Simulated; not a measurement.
# Calculated records

```
! title: RbNbS3: relaxing a made-up structure
! method: DFT, r2SCAN, plane-wave PAW, files of the set soft_1, scalar-relativistic, no spin, cell and ions relaxed at zero pressure; PAW set soft_1 (and 1 further level or step)
! program: unnamed code
! settings of one run: cutoff 500 eV, 5×5×5 k-mesh, Fermi-Dirac occupations, smearing width 0.05 eV, PAW set soft 1
! cost: 2 runs, 14 s in all on 4 threads of Arm Neoverse V2, shared host (the runs of this entry)
! notes: Bands cross the Fermi level, so it is a metal or semimetal at this level. The runs have no spin, and magnetism wasn’t tested.
! space group, relaxed: Pm-3m
! conventional cell: a = 4.881, b = 4.881, c = 4.881 Å; α = 90.0°, β = 90.0°, γ = 90.0°
! volume per atom: 23.25 Å³ (guess 27.10)
CELL_PARAMETERS angstrom
4.88074 0.00000 0.00000
0.00000 4.88074 0.00000
0.00000 0.00000 4.88074
ATOMIC_POSITIONS crystal
Nb 0.00000 0.00000 0.00000
Rb 0.50000 0.50000 0.50000
S 0.00000 0.00000 0.50000
S 0.00000 0.50000 0.00000
S 0.50000 0.00000 0.00000
```

[Logs are printed without paths, hosts, clocks, repeated set-up lines and the standing remarks that a program may print on its own settings, such as how far it seeks lower states.]

[Hosts, paths, dates, database ids (printed as entryN), source tags and the programs' standing remarks are cut or masked in the printed files.]
